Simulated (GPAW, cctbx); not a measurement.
# Bonding in PIr as X-rays see it

Question: by how much does bonding change the X-ray structure factors of PIr, how firmly does DFT give the change, and what does a routine refinement make of it?

The start was made by putting kin elements into a known structure type; the compound need not exist, or be stable, in this form. All numbers below are calculated.

## 1. Find the equilibrium geometry

The density hangs on the geometry, so cell and atoms are relaxed first, with the symmetry held. The cutoff is set higher than for the density because stress converges slowly with plane waves.

Settings: GPAW 26.7.0, PBE, 570 eV, 7×7×7 k-points, Fermi–Dirac width 0.1 eV, BFGS to 0.03 eV/Å.

```text
cell
1.0
     0.000000000    2.509000000    2.509000000
     2.509000000    0.000000000    2.509000000
     2.509000000    2.509000000    0.000000000
Ir P
1 1
Direct
0.000000000 0.000000000 0.000000000
0.500000000 0.500000000 0.500000000
```

```console
$ OMP_NUM_THREADS=1 mpirun -n 4 gpaw python run.py > gpaw.log
```

```text
BFGS:    0      -14.488574        0.940663
BFGS:    1      -14.519192        0.598663
BFGS:    2      -14.538103        0.051711
BFGS:    3      -14.538274        0.002181
cell  3.4865 3.4865 3.4865  60.00 60.00 60.00
volume 29.969 A^3, largest force 0.000 eV/A, largest stress 0.02 GPa
```

After 3 steps the volume has changed by -5.1 % and the energy by -0.050 eV; the largest stress left is 0.02 GPa. It took 11 s on 4 cores of Arm Neoverse V1 (shared host), peak memory 0.68 GiB.

Relaxed structure: Fm-3m (no. 225), a = 4.9307 Å, b = 4.9307 Å, c = 4.9307 Å, α = 90.00°, β = 90.00°, γ = 90.00°.

```
atom  mult.    x  y  z
 Ir1      4    0  0  0
  P1      4  1/2  0  0
```

## 2. Density and charge transfer

X-rays see the whole electron density, so the PAW density is rebuilt with its core regions. Subtracting spherical free atoms from the same code cancels the cores and leaves the deformation density Δρ, the part due to bonding.

Settings: PBE, 450 eV, 8×8×8 k-points, Fermi–Dirac width 0.1 eV; primitive cell of 2 atoms.

```console
$ OMP_NUM_THREADS=1 mpirun -n 4 gpaw python run.py > gpaw.log
```

```text
|iter:   1|       0s |  -14.447358 | +0.42 |       |
|iter:   2|       1s |  -14.466033 | -1.57 | -1.49 |
|iter:   3|       1s |  -14.479753 | -2.34 | -1.54 |
...
|iter:   6|       2s |  -14.495005c| -5.30 | -3.02 |
|iter:   7|       2s |  -14.495008c| -6.55 | -3.60 |
|iter:   8|       2s |  -14.495007c| -7.89c| -4.27c|
```

```text
grid (36, 36, 36)  electrons 92.000  moved by bonding 0.381 e
deformation density beyond 0.5 A of the nuclei: max 0.285, min -0.420 e/A^3
atom        x       y       z   Voronoi charge  moment
Ir1    0.0000  0.0000  0.0000     -0.038       0.00
P 2    0.5000  0.5000  0.5000      0.038       0.00
mean inner potential of superposed free atoms 27.187 V
total magnetic moment 0.000 muB
```

Deformation density in a plane through the shortest contact of the Ir atom at the origin, in 0.01 e/Å³ (clipped at ±99); x from -1.6 to 4.1 Å, y from 2.4 down to -2.4 Å:

```text
-11   6   4  -3   .   .  -1   7  -1 -28   .   . -35 -12   5   4
 -1   3   1  -5  -3  -5  -2   3   1   3   1 -33  11  -1   3   2
  0   0   0   2   4   3   1   1   0   0  -5 -11  -1   0   0   0
  0   0   0   3   5   4   2   0   0   2   5   6   3   1   0   0
  0   1   0   0 -15  -6   0   0   1   0   2   3   1   0   1   0
  2   4  -2  10   .   4   1   1   4  -2  -5   .  -5   2   4  -2
  4   5 -13 -34   .   . -30  -1   7  -1   .   .  -3   4   6 -12
  2   4  -2  10   .   3   1   1   4  -2  -5   .  -5   2   4  -2
  1   1   0   0 -16  -6   0   0   1   0   2   3   1   0   1   0
  0   0   0   3   5   4   2   0   0   2   5   6   3   1   0   0
  0   0   0   2   4   3   1   1   0   0  -4 -11  -1   0   0   0
 -1   3   1  -5  -3  -5  -2   3   1   3   1 -32  11  -1   3   2
-11   6   4  -3   .   .  -1   7  -1 -27   .   . -35 -13   5   4
```

Atoms in or within 0.15 Å of the plane: Ir (0.0, 0.0), P (2.5, 0.0) Å. Dots mark points within about 0.45 Å of a nucleus; large values next to them are atomic features.

Ir gains most (-0.04 e) and P loses most (+0.04 e), as electronegativity suggests. Such charges fall far short of formal ones, since overlapping free atoms already put density on their neighbours. Along the shortest contact from the Ir atom at the map's origin, Ir–P at 2.47 Å, Δρ is +0.06 e/Å³ at the midpoint and highest, +0.07, 1.35 Å from Ir (points within 0.5 Å of a nucleus left out): a modest build-up. Point values carry grid noise of about 0.01 e/Å³. The run needed 8 iterations, 6.3 s.

## 3. From the density to structure factors

The Fourier components of Δρ, added to those of the free atoms, give the static X-ray structure factors; the Mott–Bethe relation turns them into the Fourier components V of the potential that fast electrons feel.

```text
static structure factors of the conventional cell: F in electrons, V (Mott-Bethe) in volts
   h  k  l      d  |F| table  |F| free   |F| DFT   change   |V| free  |V| DFT  change %
   1  1  1  2.8467   224.689   224.398   224.687    0.289     7.313    7.224     -1.2
   0  2  0  2.4653   300.946   300.751   300.860    0.109    15.629   15.603     -0.2
   0  2  2  1.7433   269.891   269.645   269.214   -0.431    11.429   11.479      0.4
   1  3  1  1.4867   188.503   188.314   188.306   -0.008     5.044    5.045      0.0
   2  2  2  1.4234   249.335   249.122   248.925   -0.198     9.209    9.224      0.2
   0  4  0  1.2327   233.749   233.548   233.385   -0.162     7.812    7.821      0.1
   1  3  3  1.1312   166.639   166.585   166.775    0.190     3.983    3.974     -0.2
   0  4  2  1.1025   221.075   220.885   220.830   -0.055     6.838    6.840      0.0
   2  4  2  1.0065   210.355   210.172   210.279    0.107     6.113    6.109     -0.1
   3  3  3  0.9489   151.716   151.659   151.997    0.338     3.317    3.305     -0.4
   1  5  1  0.9489   151.716   151.659   151.117   -0.542     3.317    3.336      0.6
```

The largest X-ray change is -0.54 e on 151, 0.4 % of |F|. For electrons V goes as (Z − F)/g², so a change of F counts against Z − F, which is small at low angle and wherever the atoms' terms cancel: |V| of 111 moves by -1.2 % (7.31 to 7.22 V) against +0.1 % in |F|. The last three rows still change by up to 0.54 e, so the effect has not died out in this range. The tabulated Hartree–Fock atoms differ from the free DFT atoms by up to 0.29 e, so the choice of reference atom matters too.

## 4. Which functional?

The same geometry is run with other functionals, to see whether the bonding signal is larger than the spread between approximations. Free atoms are LDA for LDA and PBE otherwise. Any other changed setting is in the row's label.

| run | ΔF 151 (e) | ΔF 022 (e) | ΔF 333 (e) | q(Ir) (e) | moved (e) | time |
| --- | --- | --- | --- | --- | --- | --- |
| PBE | -0.542 | -0.431 | +0.338 | -0.038 | 0.381 | 6.3 s |
| LDA | -0.515 | -0.448 | +0.321 | -0.049 | 0.375 | 6 s |
| RPBE | -0.570 | -0.439 | +0.321 | -0.037 | 0.389 | 6.3 s |

At the base's settings ΔF(151) spans -0.570 to -0.515 e, a spread of 10 % of the PBE value; over the three listed reflections the spread is at most 10 %, so sign and size hold across the functionals. Times are from shared hosts.

## 5. Refining ordinary atoms against data with bonding

Routine crystallography fits spherical atoms. To see the bias, intensities are simulated from tabulated atoms plus the DFT change ΔF, so that bonding alone can misfit (1410 reflections of the full sphere, merged to the counts below, to 0.45 Å, 0.5 % proportional noise plus counting noise, assumed isotropic U as listed, Δρ smeared by the mean U) and refined with cctbx over different ranges.

| range | data | R1 | GooF | U Ir1 (true 0.0064) | U P1 (true 0.0115) | largest shift (Å) | Δρ max, min (e/Å³) |
| --- | --- | --- | --- | --- | --- | --- | --- |
| all data | 56 | 0.0014 | 1.20 | 0.0064 | 0.0115 | 0.0000 | 0.21, -0.40 |
| low resolution, d > 0.84 | 12 | 0.0010 | 1.39 | 0.0064 | 0.0115 | 0.0000 | 0.11, -0.12 |
| high order, d < 0.75 | 39 | 0.0016 | 1.10 | 0.0064 | 0.0115 | 0.0000 | 0.15, -0.24 |
| occupancies free, d > 0.7 | 19 | 0.0011 | 1.41 | 0.0064 | 0.0118 | 0.0000 | 0.11, -0.21 |

With all data GooF is 1.20, diluted by the many high-angle data; the misfit shows at low resolution; the top residual peak, near noise level, lies 0.67 Å from Ir and 2.15 Å from P. No U is off by more than 3 s.u. at low resolution. Symmetry fixes every coordinate, so the shifts are zero by construction. With Ir1 held at 1 and the scale free, the other occupancies refine to P1 1.005(0.006), within three s.u. of full.

## 6. Answer

Bonding moves 0.38 e in the primitive cell of PIr and changes the structure factors of the conventional cell in the table above by at most 0.54 e (151, 0.4 %). The shortest bond, Ir–P, has Δρ = +0.06 e/Å³ at its midpoint. At the base's settings ΔF(151) spans -0.570 to -0.515 e, a spread of 10 % of the PBE value; over the three listed reflections the spread is at most 10 %, so sign and size hold across the functionals. With all data GooF is 1.20, diluted by the many high-angle data. Limits: static density, frozen cores, no spin–orbit coupling.

[Outputs are excerpts: Python notices, other lines and further rows are left out; steps that failed or that the build refused (PBEsol, TPSS) are not shown.]

[Logs are printed without paths, hosts, clocks, repeated set-up lines and the standing remarks that a program may print on its own settings, such as how far it seeks lower states.]
